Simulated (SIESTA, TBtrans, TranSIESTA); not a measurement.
# 5 layers of graphene between Ni(111) leads, 3.2 Å off each face: electron transport, part 2 of 4

Aim: the magnetoresistance of 5 layers of graphene between Ni(111) leads, 3.2 Å off each face. The current runs along the third cell vector; the first and last atoms are layers of the leads.

SIESTA 5.4.2, TranSIESTA 5.4.2 and TBtrans 5.4.2; PBE, numerical atomic orbitals (DZP), PseudoDojo norm-conserving files converted to PSML; Green functions with half-infinite leads (the session's first sound run).

So far. Step 2 (The electrode): SIESTA lists orbital radii in bohr. The longest on the lead's atoms, 6.17 bohr, is 3.26 Å, so two such orbitals overlap up to 6.53 Å; the nearest atoms of layers two apart are 14.30 Å apart. The projectors of the pseudopotentials let the Hamiltonian reach a little farther than the overlap.

**3. Self-consistent junction, 0 V, case parallel**

This step: PBE, numerical atomic orbitals (DZP), PseudoDojo norm-conserving files converted to PSML; open system by non-equilibrium Green functions (TranSIESTA 5.4.2).

Now the junction itself. A periodic cycle gives a start, then the density is found from Green functions with open boundaries, summed on a complex contour that starts below the deepest valence shell.

The input, DEV.fdf:

```
SystemLabel DEV
NumberOfAtoms 29
NumberOfSpecies 2
%block ChemicalSpeciesLabel
  1 28 Ni
  2 6 C
%endblock ChemicalSpeciesLabel
LatticeConstant 1.0 Ang
%block LatticeVectors
  2.489016 0.000000 0.000000
  1.244508 2.155551 0.000000
  0.000000 0.000000 56.300913
%endblock LatticeVectors
AtomicCoordinatesFormat Ang
%block AtomicCoordinatesAndAtomicSpecies
  0.000000 0.000000 1.016136 1
  1.244508 0.718517 3.048409 1
  2.489016 1.437034 5.080682 1
  0.000000 0.000000 7.112955 1
  1.244508 0.718517 9.145228 1
  2.489016 1.437034 11.177501 1
  0.000000 0.000000 13.209774 1
  1.244508 0.718517 15.242047 1
  2.489016 1.437034 17.274320 1
  2.489016 1.437034 20.474320 2
  0.000000 0.000000 20.474320 2
  1.244508 0.718517 23.804320 2
  2.489016 1.437034 23.804320 2
  2.489016 1.437034 27.134320 2
  0.000000 0.000000 27.134320 2
  1.244508 0.718517 30.464320 2
  2.489016 1.437034 30.464320 2
  2.489016 1.437034 33.794320 2
  0.000000 0.000000 33.794320 2
  2.489016 1.437034 36.994320 1
  0.000000 0.000000 39.026593 1
  1.244508 0.718517 41.058866 1
  2.489016 1.437034 43.091139 1
  0.000000 0.000000 45.123412 1
  1.244508 0.718517 47.155685 1
  2.489016 1.437034 49.187958 1
  0.000000 0.000000 51.220231 1
  1.244508 0.718517 53.252504 1
  2.489016 1.437034 55.284777 1
%endblock AtomicCoordinatesAndAtomicSpecies
%block DM.InitSpin
  1 0.70
  2 0.70
  3 0.70
  4 0.70
  5 0.70
  6 0.70
  7 0.70
  8 0.70
  9 0.70
  20 0.70
  21 0.70
  22 0.70
  23 0.70
  24 0.70
  25 0.70
  26 0.70
  27 0.70
  28 0.70
  29 0.70
%endblock DM.InitSpin
XC.Functional GGA
XC.Authors PBE
PAO.BasisSize DZP
PAO.EnergyShift 0.01 Ry
PAO.SplitNorm 0.15
Mesh.Cutoff 300 Ry
ElectronicTemperature 300 K
Spin polarized
MaxSCFIterations 200
SCF.MustConverge true
SCF.DM.Tolerance 0.002
SCF.H.Tolerance 0.03 eV
TS.SCF.DM.Tolerance 0.0001
TS.SCF.H.Tolerance 2.205e-04 Ry
SCF.Mixer.Method Pulay
SCF.Mixer.Weight 0.05
SCF.Mixer.History 10
WriteMullikenPop 1
%block kgrid.MonkhorstPack
  10 0 0 0.0
  0 10 0 0.0
  0 0 2 0.0
%endblock kgrid.MonkhorstPack
%block TS.Elecs
  Left
  Right
%endblock TS.Elecs
%block TS.Elec.Left
  HS ELEC.TSHS
  DM-init bulk
  chemical-potential Left
  semi-inf-direction -A3
  electrode-position 1
  bulk true
  Eta 0.0001 eV
  Out-of-core false
  tbt.Out-of-core false
%endblock TS.Elec.Left
%block TS.Elec.Right
  HS ELEC.TSHS
  DM-init bulk
  chemical-potential Right
  semi-inf-direction +A3
  electrode-position end -1
  bulk true
  Eta 0.0001 eV
  Out-of-core false
  tbt.Out-of-core false
%endblock TS.Elec.Right
%block TS.ChemPots
  Left
  Right
%endblock TS.ChemPots
%block TS.ChemPot.Left
  mu V/2
  contour.eq
    begin
      C-Left
      T-Left
    end
%endblock TS.ChemPot.Left
%block TS.Contour.C-Left
  part circle
  from -130.0 eV + V/2 to -10 kT + V/2
  points 40
  method g-legendre
%endblock TS.Contour.C-Left
%block TS.Contour.T-Left
  part tail
  from prev to inf
  points 10
  method g-fermi
%endblock TS.Contour.T-Left
%block TS.ChemPot.Right
  mu -V/2
  contour.eq
    begin
      C-Right
      T-Right
    end
%endblock TS.ChemPot.Right
%block TS.Contour.C-Right
  part circle
  from -130.0 eV - V/2 to -10 kT - V/2
  points 40
  method g-legendre
%endblock TS.Contour.C-Right
%block TS.Contour.T-Right
  part tail
  from prev to inf
  points 10
  method g-fermi
%endblock TS.Contour.T-Right
TS.Elecs.Neglect.Principal true
TS.Contours.Eq.Pole 2.5 eV
%block TS.Contours.nEq
  neq
%endblock TS.Contours.nEq
%block TS.Contour.nEq.neq
  part line
  from -|V|/2 - 5 kT to |V|/2 + 5 kT
  delta 0.02 eV
  method mid-rule
%endblock TS.Contour.nEq.neq
Diag.ParallelOverK true
SaveElectrostaticPotential true
DM.UseSaveDM true
SolutionMethod transiesta
TS.Voltage 0 eV
TS.SCF.dQ.Converge false
TS.Contours.nEq.Eta 0.005 eV
```

Run with:

```console
> OMP_NUM_THREADS=1 mpirun -n 8 siesta DEV.fdf > parallel.scf0.out
```

The log of the run:

```text
[set-up: chosen lines alone; mixer, timer, moment and ruler lines and repeats of a warning are left out throughout]
                           *  WELCOME TO SIESTA  *
reinit: Reading from file DEV.fdf
reinit: System Label: DEV
Semicore shell(s) with  8 electrons included in the valence for Ni
# WARNING: This information might be incomplete!
siesta: System type = bulk
initatomlists: Number of atoms, orbitals, and projectors:     29   491   422
redata: Spin configuration                          = collinear
redata: Mesh Cutoff                                 =   300.0000 Ry
redata: Max. number of SCF Iter                     =      200
Total number of electrons:   382.000000
siesta: k-grid: Number of k-points = 116
Electrode: Left has very few k-points in the semi-infinite direction, at least 20 is recommended.
ts: Voltage                                         =    0.0000 Volts
ts: Electronic temperature                          =  300.000000 K
ts: Solution method                                 =    BTD
ts:           >> Electrodes <<
ts: >> Left
ts:   Semi-infinite direction for electrode         = negative wrt. E3
ts:   Chemical shift                                =    0.000000 eV
ts:   Electronic temperature                        =  300.000000 K
ts:   Bulk H, S in electrode region                 =    T
ts: >> Right
ts:   Semi-infinite direction for electrode         = positive wrt. E3
ts:   Chemical shift                                =    0.000000 eV
ts:   Electronic temperature                        =  300.000000 K
ts:   Bulk H, S in electrode region                 =    T
ts:            >> Residual contour <<
ts:    Number of poles                              =   16
ts:          >> Equilibrium contour <<
 Left principal cell is perfect!
 Right principal cell is perfect!
Attempting to read DM, EDM from TSDE file... Failed...
Attempting to read DM from file... Failed...
transiesta: Initialization run using siesta
InitMesh: MESH = 24 x 24 x 600 = 345600
InitMesh: Mesh cutoff (required, used) =   300.000   313.887 Ry
[...]
iscf     Eharris(eV)        E_KS(eV)     FreeEng(eV)     dDmax    Ef(eV) dHmax(eV)
   scf:    1   -79479.852688   -85400.043739   -85400.109610  0.909680 -1.198293**********
   scf:    2  1672903.245340   474682.775896   474682.759935 24.069350 26.643857**********
   scf:    3   -85637.239277   -73391.772705   -73391.813368 24.197471 -2.940370**********
   scf:    4   -75631.406066   -85477.282458   -85477.343252  0.636913 -0.386662518.620529
   scf:    5   -76054.353644   -85197.433026   -85197.510291  0.548702 -0.946966**********
   scf:    6   -85359.554328   -85511.322469   -85511.394927  0.103542 -1.005395**********
   scf:    7   -87572.776440   -88228.988733   -88229.056617  0.387922 -1.623389108.562051
   scf:    8   -85874.949068   -87383.542000   -87383.609665  0.239362 -2.041869643.440191
   scf:    9   -87180.328932   -87358.073777   -87358.135294  0.089257 -2.222353650.846751
   scf:   10   -87548.475407   -88195.299971   -88195.362687  0.243109 -2.186295268.748179
   scf:   11   -88317.811264   -88275.804098   -88275.869544  0.083784 -2.370501196.890541
   scf:   12   -88059.743911   -88181.970979   -88182.035165  0.061541 -2.272297307.580472
[... 139 further cycles ...]
ts-scf:   35  -105528.987462  -105528.998729  -105528.998729  0.001602 -4.290388  0.022508
ts-q:         D        E1        C1        E2        C2         dQ    Qup-Qdn
ts-q:   165.896   107.898     0.104   107.898     0.102  0.209E-03  0.134E+02
ts-scf:   36  -105529.007866  -105529.003276  -105529.003276  0.000422 -4.290388  0.013364
ts-q:   165.896   107.898     0.104   107.898     0.102  0.513E-03  0.134E+02
ts-scf:   37  -105529.012692  -105529.007914  -105529.007914  0.000129 -4.290388  0.027204
ts-q:   165.896   107.898     0.104   107.898     0.102  0.145E-03  0.134E+02
ts-scf:   38  -105528.956651  -105528.982369  -105528.982369  0.000433 -4.290388  0.011327
ts-q:   165.896   107.898     0.104   107.898     0.102 -0.341E-03  0.134E+02
ts-scf:   39  -105528.958954  -105528.970778  -105528.970778  0.000146 -4.290388  0.023412
ts-q:   165.896   107.898     0.104   107.898     0.102  0.558E-04  0.134E+02
ts-scf:   40  -105528.983143  -105528.976869  -105528.976869  0.000082 -4.290388  0.007414
ts-q:   165.896   107.898     0.104   107.898     0.102  0.883E-04  0.134E+02
ts-scf:   41  -105528.978834  -105528.977844  -105528.977844  0.000040 -4.290388  0.004866
ts-q:   165.896   107.898     0.104   107.898     0.102 -0.208E-03  0.134E+02
ts-scf:   42  -105528.969001  -105528.973493  -105528.973493  0.000225 -4.290388  0.015133
ts-q:   165.896   107.898     0.104   107.898     0.102  0.877E-04  0.134E+02
ts-scf:   43  -105528.985036  -105528.979196  -105528.979196  0.000170 -4.290388  0.002832
ts-q:   165.896   107.898     0.104   107.898     0.102  0.701E-04  0.134E+02
ts-scf:   44  -105528.979289  -105528.979246  -105528.979246  0.000171 -4.290388  0.003474
ts-q:   165.896   107.898     0.104   107.898     0.102  0.663E-04  0.134E+02
ts-scf:   45  -105528.979602  -105528.979425  -105528.979425  0.000137 -4.290388  0.003265
ts-q:   165.896   107.898     0.104   107.898     0.102  0.661E-04  0.134E+02
ts-scf:   46  -105528.979970  -105528.979698  -105528.979698  0.000016 -4.290388  0.002524
SCF Convergence by DM+H criterion
max |DM_out - DM_in|         :     0.0000162384
max |H_out - H_in|      (eV) :     0.0025239129
     Q(TS) - Q(dev)          :     0.0000660870
SCF cycle converged after 46 iterations
[...]
siesta: E_KS(eV) =           -88360.9556
[...]
Max    0.240309    constrained
[...]
Max    0.240309    constrained
[...]
transiesta: Charge distribution, target =    382.00000
Total charge                  [Q]  :    197.67520    184.32487    382.00007
Device                        [D]  :     85.44304     80.45308
Left                          [E1] :    56.03002     51.86796
Left                 / device [C1] :     0.05815      0.04602
Right                         [E2] :    56.03002     51.86796
Right                / device [C2] :     0.05641      0.04539
Other                         [O]  :      0.05757      0.04445
Excess charge                [dQ]  :  6.60870E-05
[...]
siesta: Final energy (eV):
siesta:  Band Struct. =  -13632.789174
siesta:       Kinetic =   42088.225116
siesta:       Hartree =  522434.289101
siesta:         Edftu =       0.000000
siesta:       Eso     =       0.000000
siesta:    Ext. field =       0.000000
siesta:         Exch. =  -11042.360090
siesta:         Corr. =    -622.275164
siesta:     Bulk bias =       0.000000
siesta:   Exch.-corr. =  -11664.635254
siesta:  Ion-electron =-1088469.921758
siesta:       Ion-ion =  447251.087164
siesta:       Ekinion =       0.000000
siesta: D3 dispersion =       0.000000
siesta:         Total =  -88360.955630
ts:         E-dN  =       0.000000
ts:     Band Stru =   -5354.452669
ts:       Kinetic =   16214.427892
ts:      Ion-elec =-1079764.148601
ts:         Total = -105528.979698
siesta:         Fermi =      -4.290388
siesta: Atomic forces (eV/Ang):
siesta:      1   -0.000000   -0.000000    0.007057
siesta:      2   -0.000000   -0.000000   -0.001028
siesta:      3    0.000000    0.000000   -0.009232
siesta:      4   -0.000000   -0.000000    0.003656
siesta:      5    0.000002    0.000001    0.004207
siesta:      6    0.000016    0.000010    0.183158
siesta:      7   -0.000005   -0.000003   -0.011059
siesta:      8   -0.000024   -0.000014    0.158881
siesta:      9   -0.000076   -0.000044   -0.229468
siesta:     10   -0.000280   -0.000160   -0.042165
siesta:     11    0.000288    0.000165   -0.128855
siesta:     12   -0.000284   -0.000164   -0.007920
siesta:     13    0.000283    0.000164    0.000550
siesta:     14   -0.000284   -0.000163   -0.000631
siesta:     15    0.000284    0.000163    0.000434
siesta:     16   -0.000284   -0.000164    0.006770
siesta:     17    0.000284    0.000164    0.002401
siesta:     18   -0.000285   -0.000163    0.050001
siesta:     19    0.000298    0.000171    0.113736
siesta:     20    0.000049    0.000028    0.240309
siesta:     21    0.000024    0.000014   -0.164211
siesta:     22    0.000006    0.000004   -0.041695
siesta:     23   -0.000030   -0.000017   -0.015585
siesta:     24    0.000018    0.000010   -0.115419
siesta:     25   -0.000002   -0.000001   -0.002303
siesta:     26    0.000000    0.000000   -0.003440
siesta:     27   -0.000000   -0.000000    0.009357
siesta:     28    0.000000   -0.000000    0.001153
siesta:     29    0.000000    0.000000   -0.006932
siesta: ----------------------------------------
siesta:    Tot    0.000000    0.000000    0.001728
[...]
WARNING: BASIS_ENTHALPY and BASIS_HARRIS_ENTHALPY files are deprecated. They will be removed in future releases.
[...]
Mulliken Atomic Populations:
Atom #   charge [q] valence [e]      Sz [e]  Species
     1     0.000006   17.999994    0.695874  Ni
     2    -0.000012   18.000012    0.695840  Ni
     3     0.000006   17.999994    0.695874  Ni
     4     0.000006   17.999994    0.695874  Ni
     5    -0.000008   18.000008    0.695784  Ni
     6    -0.001070   18.001070    0.695432  Ni
     7    -0.001943   18.001943    0.698488  Ni
     8    -0.061931   18.061931    0.731788  Ni
     9     0.031648   17.968352    0.724709  Ni
    10     0.009469    3.990531   -0.003721  C
    11     0.023721    3.976279    0.002015  C
    12     0.006091    3.993909   -0.000108  C
    13    -0.006140    4.006140    0.000011  C
    14    -0.005928    4.005928   -0.000006  C
    15     0.005927    3.994073   -0.000004  C
    16     0.006016    3.993984   -0.000088  C
    17    -0.006073    4.006073    0.000010  C
    18     0.009806    3.990194   -0.003380  C
    19     0.024380    3.975620    0.002373  C
    20     0.024077   17.975923    0.725088  Ni
    21    -0.055524   18.055524    0.731639  Ni
    22    -0.001818   18.001818    0.699606  Ni
    23    -0.000884   18.000884    0.693111  Ni
    24     0.000086   17.999914    0.694786  Ni
    25     0.000020   17.999980    0.695876  Ni
    26     0.000006   17.999994    0.695874  Ni
    27     0.000006   17.999994    0.695874  Ni
    28    -0.000012   18.000012    0.695840  Ni
    29     0.000006   17.999994    0.695874  Ni
-------------------------------------------
 Total    -0.000066               13.350334
[...]
Job completed
Job completed
```

Elapsed: 60 min, on 8 MPI ranks of Arm Neoverse V2, shared host; peak memory 2 GiB.

This step gave:

* orbitals: 491
* excess charge of the open region: 6.61e-5 e

Mulliken moment by element, in μB:

```
element  atoms   mean  spread (r.m.s.)   least  largest
     Ni     19  0.703            0.014   0.693    0.732
      C     10  0.000            0.002  -0.004    0.002
```

The atoms farthest from the mean of their element:

```
atom        x, y, z (Å)  Mulliken moment (μB)
 Ni8  1.24, 0.72, 15.24                 0.732
Ni21  0.00, 0.00, 39.03                 0.732
Ni20  2.49, 1.44, 36.99                 0.726
 Ni9  2.49, 1.44, 17.27                 0.725
Ni23  2.49, 1.44, 43.09                 0.693
Ni24  0.00, 0.00, 45.12                 0.694
 Ni6  2.49, 1.44, 11.18                 0.695
 Ni1   0.00, 0.00, 1.02                 0.696
```

The open region is not held to a fixed charge; it ends 6.6e-5 electron over neutrality, which is small.

[end of part 2 of 4]

[Logs are printed without paths, hosts, clocks, repeated set-up lines and the standing remarks that a program may print on its own settings, such as how far it seeks lower states.]

[Hosts, paths, dates, database ids (printed as entryN), source tags and the programs' standing remarks are cut or masked in the printed files.]

[The hand estimate by Mott's formula is printed only where it lies within 25 % of the full integral.]
